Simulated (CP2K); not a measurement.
## Core excitations of methylthiopyrazine

Wanted: line positions and strengths at the S L₂,₃ edge of methylthiopyrazine.

Program: CP2K 2026.2. Level of theory: linear-response TDDFT with core-valence separation, all-electron GAPW. Results are calculated unless marked as measured.

## 1. Set-up

Bond lengths: C1–S2 1.812 Å, S2–C3 1.782 Å, C3–C4 1.393 Å, C4–N5 1.358 Å, N5–C6 1.350 Å, C6–C7 1.384 Å, C3–N8 1.354 Å, C7–N8 1.354 Å, C1–H9 1.094 Å, C1–H10 1.094 Å, C1–H11 1.094 Å, C4–H12 1.085 Å, C6–H13 1.084 Å, C7–H14 1.084 Å. Angles: C1–S2–C3 100.5°, S2–C1–H9 108.9°, S2–C1–H10 110.8°, S2–C1–H11 110.8°, H9–C1–H10 108.2°, H9–C1–H11 108.2°, H10–C1–H11 109.8°, S2–C3–C4 119.8°, S2–C3–N8 119.2°, C4–C3–N8 121.0°, C3–C4–N5 123.3°, C3–C4–H12 121.5°, N5–C4–H12 115.2°, C4–N5–C6 115.0°.

## 2. Relaxing the start structure

The start structure is a rough guess, built from the bonding pattern.

run.inp

```
&GLOBAL
  PROJECT mol
  RUN_TYPE GEO_OPT
  PRINT_LEVEL LOW
  PREFERRED_DIAG_LIBRARY SCALAPACK
&END GLOBAL
&MOTION
  &GEO_OPT
    OPTIMIZER BFGS
    MAX_ITER 60
    MAX_FORCE 6.0E-4
    MAX_DR 6.0E-3
    RMS_DR 3.0E-3
  &END GEO_OPT
&END MOTION
&FORCE_EVAL
  &DFT
    BASIS_SET_FILE_NAME BASIS_MOLOPT_UZH
    POTENTIAL_FILE_NAME POTENTIAL_UZH
    CHARGE 0
    &MGRID
      CUTOFF 320
      REL_CUTOFF 40
    &END MGRID
    &SCF
      EPS_SCF 1.0E-6
      MAX_SCF 60
    &END SCF
    &XC
      &XC_FUNCTIONAL PBE
      &END XC_FUNCTIONAL
    &END XC
  &END DFT
  &SUBSYS
    &CELL
      ABC 15 15 15
      PERIODIC XYZ
    &END CELL
    &TOPOLOGY
      &CENTER_COORDINATES
      &END CENTER_COORDINATES
    &END TOPOLOGY
    &COORD
      C    -2.675100    0.384200   -0.069600
      S    -1.779000   -1.185100   -0.195700
      C    -0.097800   -0.609700   -0.067200
      C     0.952700   -1.522600   -0.119000
      N     2.259000   -1.161200   -0.028100
      C     2.475400    0.163200    0.118200
      C     1.438600    1.078900    0.170800
      N     0.137100    0.715900    0.079900
      H    -3.748400    0.185100   -0.134100
      H    -2.474700    0.870300    0.889300
      H    -2.402000    1.054800   -0.889100
      H     0.774700   -2.586400   -0.236600
      H     3.511700    0.472600    0.192700
      H     1.627700    2.140000    0.288500
    &END COORD
    &KIND C
      BASIS_SET TZV2P-MOLOPT-PBE-GTH-q4
      POTENTIAL GTH-PBE-q4
    &END KIND
    &KIND S
      BASIS_SET TZV2P-MOLOPT-PBE-GTH-q6
      POTENTIAL GTH-PBE-q6
    &END KIND
    &KIND N
      BASIS_SET TZV2P-MOLOPT-PBE-GTH-q5
      POTENTIAL GTH-PBE-q5
    &END KIND
    &KIND H
      BASIS_SET TZV2P-MOLOPT-PBE-GTH-q1
      POTENTIAL GTH-PBE-q1
    &END KIND
  &END SUBSYS
&END FORCE_EVAL
```

Launch:

```bash
> OMP_NUM_THREADS=2 cp2k.psmp -i run.inp -o run.out
```

Numbers of over 12 decimals in the logs are rounded to 6 here.

The log of the run:

```text
 [... set-up and first SCF ...]
    20 DIIS/Diag.  0.68E-06    1.7     0.00000087       -62.0789913948 -1.78E-13
  *** SCF run converged in    20 steps ***
  Electronic density on regular grids:        -41.9999999993        0.0000000007
  Core density on regular grids:               41.9999999968       -0.0000000032
  Total charge density on r-space grids:       -0.0000000024
  Total charge density g-space grids:          -0.0000000024
  Overlap energy of the core charge distribution:               2.73974e-06
[...]
Total charge density on r-space grids:       -0.0000000019
  Total charge density g-space grids:          -0.0000000019
  Overlap energy of the core charge distribution:               2.41204e-06
  Self energy of the core charge distribution:               -148.964360
  Core Hamiltonian energy:                                     43.699900
  Hartree energy:                                              61.285078
  Exchange-correlation energy:                                -18.101720
  Total energy:                                               -62.081100
 ENERGY| Total FORCE_EVAL ( QS ) energy [hartree]            -62.081100
```

Run time: 9.1 min. Hardware: 2 threads of Arm Neoverse V2, shared host; peak memory 1.6 GiB.

The optimisation converged. Bond lengths (Å): C1–S2 1.807, S2–C3 1.760, C3–C4 1.416, C3–N8 1.340, C4–N5 1.332, N5–C6 1.350, C6–C7 1.392, C7–N8 1.347, C–H 1.091 to 1.097.

## 3. S L₂,₃ edge, PBEh(45%), aug-cc-pVDZ

One atom of each bonding pattern is excited: S2 (bonded to 2 C).

run.inp

```
&GLOBAL
  PROJECT mol
  RUN_TYPE ENERGY
  PRINT_LEVEL LOW
  PREFERRED_DIAG_LIBRARY SCALAPACK
&END GLOBAL
&FORCE_EVAL
  &DFT
    BASIS_SET_FILE_NAME EMSL_BASIS_SETS
    POTENTIAL_FILE_NAME POTENTIAL
    AUTO_BASIS RI_XAS MEDIUM
    CHARGE 0
    &MGRID
      CUTOFF 300
      REL_CUTOFF 50
      NGRIDS 5
    &END MGRID
    &QS
      METHOD GAPW
    &END QS
    &POISSON
      PERIODIC NONE
      PSOLVER WAVELET
    &END POISSON
    &SCF
      SCF_GUESS ATOMIC
      EPS_SCF 1.0E-07
      MAX_SCF 60
    &END SCF
    &RELATIVISTIC
      METHOD ZORA
      ZORA_TYPE MP
      TRANSFORMATION ATOM
    &END RELATIVISTIC
    &XC
      &XC_FUNCTIONAL
        &HYB_GGA_XC_PBEH
          _BETA 0.45
        &END HYB_GGA_XC_PBEH
      &END XC_FUNCTIONAL
      &HF
        FRACTION 0.45
        &MEMORY
          MAX_MEMORY 4800
        &END MEMORY
      &END HF
    &END XC
    &XAS_TDP
      &DONOR_STATES
        DEFINE_EXCITED BY_INDEX
        ATOM_LIST 2
        STATE_TYPES 2p
        N_SEARCH 12
        LOCALIZE
      &END DONOR_STATES
      TAMM_DANCOFF T
      N_EXCITED 16
      EXCITATIONS RCS_SINGLET
      EXCITATIONS RCS_TRIPLET
      SOC
      GRID S 150 200
      &KERNEL
        RI_REGION 3
        &XC_FUNCTIONAL
          &HYB_GGA_XC_PBEH
            _BETA 0.45
          &END HYB_GGA_XC_PBEH
        &END XC_FUNCTIONAL
        &EXACT_EXCHANGE
          FRACTION 0.45
        &END EXACT_EXCHANGE
      &END KERNEL
    &END XAS_TDP
    &LOCALIZE
    &END LOCALIZE
  &END DFT
  &SUBSYS
    &CELL
      ABC 16 16 16
      PERIODIC NONE
    &END CELL
    &TOPOLOGY
      &CENTER_COORDINATES
      &END CENTER_COORDINATES
    &END TOPOLOGY
    &COORD
      C    -2.678328    0.346822   -0.103912
      S    -1.735872   -1.192406   -0.200578
      C    -0.090441   -0.582640   -0.061623
      C     0.977790   -1.511022   -0.109804
      N     2.250252   -1.130164   -0.005011
      C     2.469027    0.193530    0.149101
      C     1.418976    1.106235    0.191907
      N     0.129609    0.730633    0.088382
      H    -3.732332    0.056061   -0.187863
      H    -2.499947    0.851632    0.851751
      H    -2.405154    1.017493   -0.925986
      H     0.783825   -2.579388   -0.237290
      H     3.507362    0.517447    0.236769
      H     1.605233    2.175766    0.314157
    &END COORD
    &KIND C
      BASIS_SET aug-cc-pVDZ
      POTENTIAL ALL
    &END KIND
    &KIND S
      BASIS_SET aug-cc-pVDZ
      POTENTIAL ALL
    &END KIND
    &KIND N
      BASIS_SET aug-cc-pVDZ
      POTENTIAL ALL
    &END KIND
    &KIND H
      BASIS_SET aug-cc-pVDZ
      POTENTIAL ALL
    &END KIND
  &END SUBSYS
&END FORCE_EVAL
```

The log of the run:

```text
[banner, memory and clock lines left out]
 [... set-up lines ...]
 [... banner ...]
 TOTAL NUMBERS AND MAXIMUM NUMBERS
  Total number of            - Atomic kinds:                                   4
                             - Atoms:                                         14
                             - Shell sets:                                    94
                             - Shells:                                       104
                             - Primitive Cartesian functions:                185
                             - Cartesian basis functions:                    258
                             - Spherical basis functions:                    242
  Maximum angular momentum of the orbital basis functions:                     2
 SCF PARAMETERS         Density guess:                                    ATOMIC
                        max_scf:                                              60
                        max_scf_history:                                       0
                        max_diis:                                              4
                        eps_scf:                                        1.00E-07
                        eps_scf_history:                                0.00E+00
                        eps_diis:                                       1.00E-01
                        eps_eigval:                                     1.00E-05
                        level_shift [a.u.]:                             0.000000
                        Mixing method:                           DIRECT_P_MIXING
                        No outer SCF
 Extrapolation method: initial_guess
 Number of electrons:                                                         66
 Number of occupied orbitals:                                                 33
 Number of molecular orbitals:                                                33
 Number of orbital functions:                                                242
 Number of independent orbital functions:                                    242
 SCF WAVEFUNCTION OPTIMIZATION
  Step     Update method      Time    Convergence         Total energy    Change
     1 P_Mix/Diag. 0.40E+00   30.7     1.23897658      -705.5072631767 -7.06E+02
     2 P_Mix/Diag. 0.40E+00    6.1     0.77312833      -704.2769215084  1.23E+00
     3 P_Mix/Diag. 0.40E+00    6.1     0.48422648      -703.7160690882  5.61E-01
     4 P_Mix/Diag. 0.40E+00    6.1     0.30421354      -703.4459215153  2.70E-01
     5 P_Mix/Diag. 0.40E+00    6.0     0.19054431      -703.3084966256  1.37E-01
     6 P_Mix/Diag. 0.40E+00    6.0     0.11875418      -703.2352171895  7.33E-02
     7 P_Mix/Diag. 0.40E+00    6.0     0.07361427      -703.1946766805  4.05E-02
     8 DIIS/Diag.  0.18E-02    6.1     0.04667029      -703.1716400117  2.30E-02
     9 DIIS/Diag.  0.25E-03    6.0     0.00026772      -703.1390665563  3.26E-02
    10 DIIS/Diag.  0.33E-03    6.0     0.00068710      -703.1390662573  2.99E-07
    11 DIIS/Diag.  0.13E-03    6.2     0.00021583      -703.1390668616 -6.04E-07
    12 DIIS/Diag.  0.61E-04    6.2     0.00006493      -703.1390669214 -5.98E-08
    13 DIIS/Diag.  0.22E-04    6.3     0.00002195      -703.1390669258 -4.32E-09
    14 DIIS/Diag.  0.87E-05    6.3     0.00000415      -703.1390669263 -5.06E-10
    15 DIIS/Diag.  0.22E-05    6.2     0.00000320      -703.1390669263 -6.83E-11
    16 DIIS/Diag.  0.62E-06    6.1     0.00000066      -703.1390669263 -1.44E-11
    17 DIIS/Diag.  0.31E-06    6.0     0.00000036      -703.1390669263 -1.14E-12
    18 DIIS/Diag.  0.23E-06    6.2     0.00000015      -703.1390669263  3.41E-13
    19 DIIS/Diag.  0.88E-07    6.3     0.00000005      -703.1390669263 -2.27E-13
  *** SCF run converged in    19 steps ***
  Electronic density on regular grids:        -46.0082681288       19.9917318712
  Core density on regular grids:               66.0000000000       -0.0000000000
  Hard and soft densities (Lebedev):         -285.2935595593     -265.3018279537
  Total Rho_soft + Rho1_hard - Rho1_soft      -65.9999997344
  Total charge density (r-space):               0.0000002656
  Total Rho_soft + Rho0_soft (g-space):         0.0000003633
  Overlap energy of the core charge distribution:               8.34702e-06
  Self energy of the core charge distribution:               -421.569222
  Core Hamiltonian energy:                                   -278.813506
  Hartree energy:                                             141.574663
  Exchange-correlation energy:                                -12.707822
  Hartree-Fock Exchange energy:                               -29.801817
  GAPW| Exc from hard and soft atomic rho1:                   -25.876452
  GAPW| local Eh = 1 center integrals:                        -75.944919
  Total energy:                                              -703.139067
  !===========================================================================!
  !                              XAS TDP                                      !
  !    Starting TDDFPT driven X-rays absorption spectroscopy calculations     !
  !===========================================================================!
  # Create and initialize the XAS_TDP environment
 LOCALIZE| The spread relative to a set of orbitals is computed
 LOCALIZE| Orbitals to be localized: Those with index between          1 and       12
 LOCALIZE| Spread defined by the Berry phase operator
 LOCALIZE| Optimal unitary transformation generated by Jacobi algorithm
  XAS_TDP| Reference calculation: Restricted Closed-Shell Kohn-Sham
  XAS_TDP| Tamm-Dancoff Approximation (TDA): On
  XAS_TDP| Transition Dipole Representation: VELOCITY
  XAS_TDP| EPS_PGF_XAS: 1.0E-05 (= EPS_PGF_ORB)
  XAS_TDP| EPS_FILTER: 1.0E-10
  XAS_TDP| Radial Grid(s) Info: Kind,  na,  nr
                                   S, 150, 200
  XAS_TDP| RI Region's Radius:  3.00 Ang
  XAS_TDP| XC Kernel Functional(s) used for the kernel:
 [... set-up lines ...]
  XAS_TDP| Exact Exchange Kernel: Yes
  EXACT_EXCHANGE| Scale: 0.450
  EXACT_EXCHANGE| Potential : Coulomb
  EXACT_EXCHANGE| EPS_SCREENING: 1.0E-08
  XAS_TDP| Overlap matrix occupation:  1.00
  # Localizing core orbitals for better identification
    Spread Functional     sum_in -w_i ln(|z_in|^2)    sum_in w_i(1-|z_in|^2)
                          sum_in w_i(1-|z_in|^2)/n
    Initial Spread (Berry) :                 1.7203891139        1.7176817832
                                             0.1431401486
    Localization by iterative Jacobi rotation
    Localization  for spin   1 converged in  14380 iterations
    Spread Functional     sum_in -w_i ln(|z_in|^2)    sum_in w_i(1-|z_in|^2)
                          sum_in w_i(1-|z_in|^2)/n
    Total Spread (Berry) :                   1.4422981648        1.4407314767
                                             0.1200609564
  # Diagonalize localized MOs wrt the KS matrix in the subspace of each excited
    atom for better donor state identification.
  # Assign the relevant subset of the   12  lowest energy MOs to excited atoms
                    Associated    Associated        Distance to   MO spread (Ang^2)
  Spin  MO index    atom index     atom kind    MO center (Ang)   -w_i ln(|z_ij|^2)
     1         1             2             S          2.518E-06           3.563E-03
     1         9             2             S          2.298E-03           7.642E-02
     1        10             2             S          1.656E-04           6.829E-02
     1        11             2             S          2.144E-03           6.819E-02
     1        12             2             S          4.666E-05           6.807E-02
  # Integrating the xc kernel on the atomic grids ...
      Excited atom, natoms in RI_REGION:
                 2                    9
  # Computing the RI 3-center Coulomb integrals ...
  # Computing the RI 3-center Exchange integrals for batch    1(/   1) of 1 atoms of kind: S
  # Start of calculations for donor state of type 2p for atom   2 of kind S
    The following localized MO(s) have been associated with the donor state(s)
    based on the overlap with the components of a minimal STO basis:
                                             Spin   MO index     overlap(sum)
                                                1         10          1.31248
                                                1         11          1.24197
                                                1         12          1.13405
    The next best overlap for spin 1 is 0.00961 for MO with index    9
    Mulliken population analysis retricted to the associated MO(s) yields:
                                                  Spin  MO index     charge
                                                     1        10      1.002
                                                     1        11      1.001
                                                     1        12      1.000
    Calculations done:
    First singlet XAS excitation energy (eV):                164.326111
    First triplet XAS excitation energy (eV):                164.127119
    First SOC XAS excitation energy (eV):                    163.772807
  !===========================================================================!
  !     End of TDDFPT driven X-rays absorption spectroscopy calculations      !
  !===========================================================================!
 ENERGY| Total FORCE_EVAL ( QS ) energy [hartree]           -703.139067
```

Elapsed: 2.6 min, on 2 threads; peak memory 3.8 GiB.

242 basis functions. The leading line of an atom is its first one with 35 % of the strongest within 2.5 eV of its lowest line over the strength cut. The first lines with a strength over 0.0003, states within 0.01 eV together:

```csv
atom,energy (eV),states,"strength, one atom"
S2 (bonded to 2 C),163.94,1,0.0019
,164.17,1,0.0012
,164.42,1,0.0004
,164.49,2,0.0005
,165.03,1,0.0014
,165.26,2,0.0027
,165.27,1,0.0004
```

Broadened with Gaussians of full width 0.5 eV, alike atoms added (oscillator strength per eV; rows of zeros left out):

```csv
E (eV),sum
163.50,0.001
163.75,0.003
164.00,0.005
164.25,0.005
164.50,0.003
164.75,0.003
165.00,0.008
165.25,0.019
165.50,0.024
165.75,0.013
166.00,0.006
166.25,0.008
166.50,0.014
166.75,0.013
167.00,0.007
167.25,0.006
167.50,0.005
167.75,0.003
168.00,0.002
168.25,0.003
168.50,0.003
168.75,0.004
169.00,0.003
169.25,0.002
169.50,0.002
169.75,0.001
```

## 4. GW2X correction, S L₂,₃ edge

Changed: GW2X switched on. The orbitals of the earlier run with this functional and basis are copied in, so most of the SCF is skipped.

Edit run.inp of step 3 so:

```diff
@@ -25,3 +25,3 @@
     &SCF
-      SCF_GUESS ATOMIC
+      SCF_GUESS RESTART
       EPS_SCF 1.0E-07
@@ -72,2 +72,4 @@
       &END KERNEL
+      &GW2X
+      &END GW2X
     &END XAS_TDP
```

The log of the run:

```text
 [... SCF ...]
 Total energy:                                              -703.139067
 [...]
  # Start of calculations for donor state of type 2p for atom   2 of kind S
    The following localized MO(s) have been associated with the donor state(s)
    based on the overlap with the components of a minimal STO basis:
                                             Spin   MO index     overlap(sum)
                                                1         10          1.31248
                                                1         11          1.24197
                                                1         12          1.13405
    The next best overlap for spin 1 is 0.00961 for MO with index    9
    Mulliken population analysis retricted to the associated MO(s) yields:
                                                  Spin  MO index     charge
                                                     1        10      1.002
                                                     1        11      1.001
                                                     1        12      1.000
    - GW2X correction for donor MO with spin  1 and MO index   10:
                             iteration                convergence (eV)
                                     1                        9.118832
                                     2                        1.113661
                                     3                        0.007303
      Final GW2X shift for this donor MO (eV):   2.968941
    - GW2X correction for donor MO with spin  1 and MO index   11:
                             iteration                convergence (eV)
                                     1                        9.133129
[...]
Final GW2X shift for this donor MO (eV):   3.016326
    - GW2X correction for donor MO with spin  1 and MO index   12:
                             iteration                convergence (eV)
[...]
2                        1.135206
                                     3                        0.007610
      Final GW2X shift for this donor MO (eV):   3.047614
    Calculations done:
    First singlet XAS excitation energy (eV):                167.373715
    First triplet XAS excitation energy (eV):                167.097130
    First SOC XAS excitation energy (eV):                    166.764709
    Ionization potentials for XPS (GW2X + SOC):              171.897885
                                                             170.847764
                                                             170.749594
  !===========================================================================!
  !     End of TDDFPT driven X-rays absorption spectroscopy calculations      !
  !===========================================================================!
 ENERGY| Total FORCE_EVAL ( QS ) energy [hartree]           -700.979236
```

Wall time 49 s (2 threads); peak memory 4 GiB; 83 s of CPU time.

The closing ENERGY line (-700.979 Ha) differs from the SCF total energy (-703.139 Ha); it is printed after the GW2X step and isn't used here.

The lowest line over the strength cut lies at 166.96 eV, against 163.94 eV (PBEh(45%), aug-cc-pVDZ).

Core ionisation energies at this level: S2 170.75/170.85/171.90 eV; the 2p½ level lies 1.10 eV above the 2p3/2 pair.

(Part 1 of 2 ends here.)

[Banner, clock and machine lines of the logs are left out without a mark of their own.]

[Logs are printed without paths, hosts, clocks, repeated set-up lines and the standing remarks that a program may print on its own settings, such as how far it seeks lower states.]

[Hosts, paths, dates, database ids (printed as entryN), source tags and the programs' standing remarks are cut or masked in the printed files.]
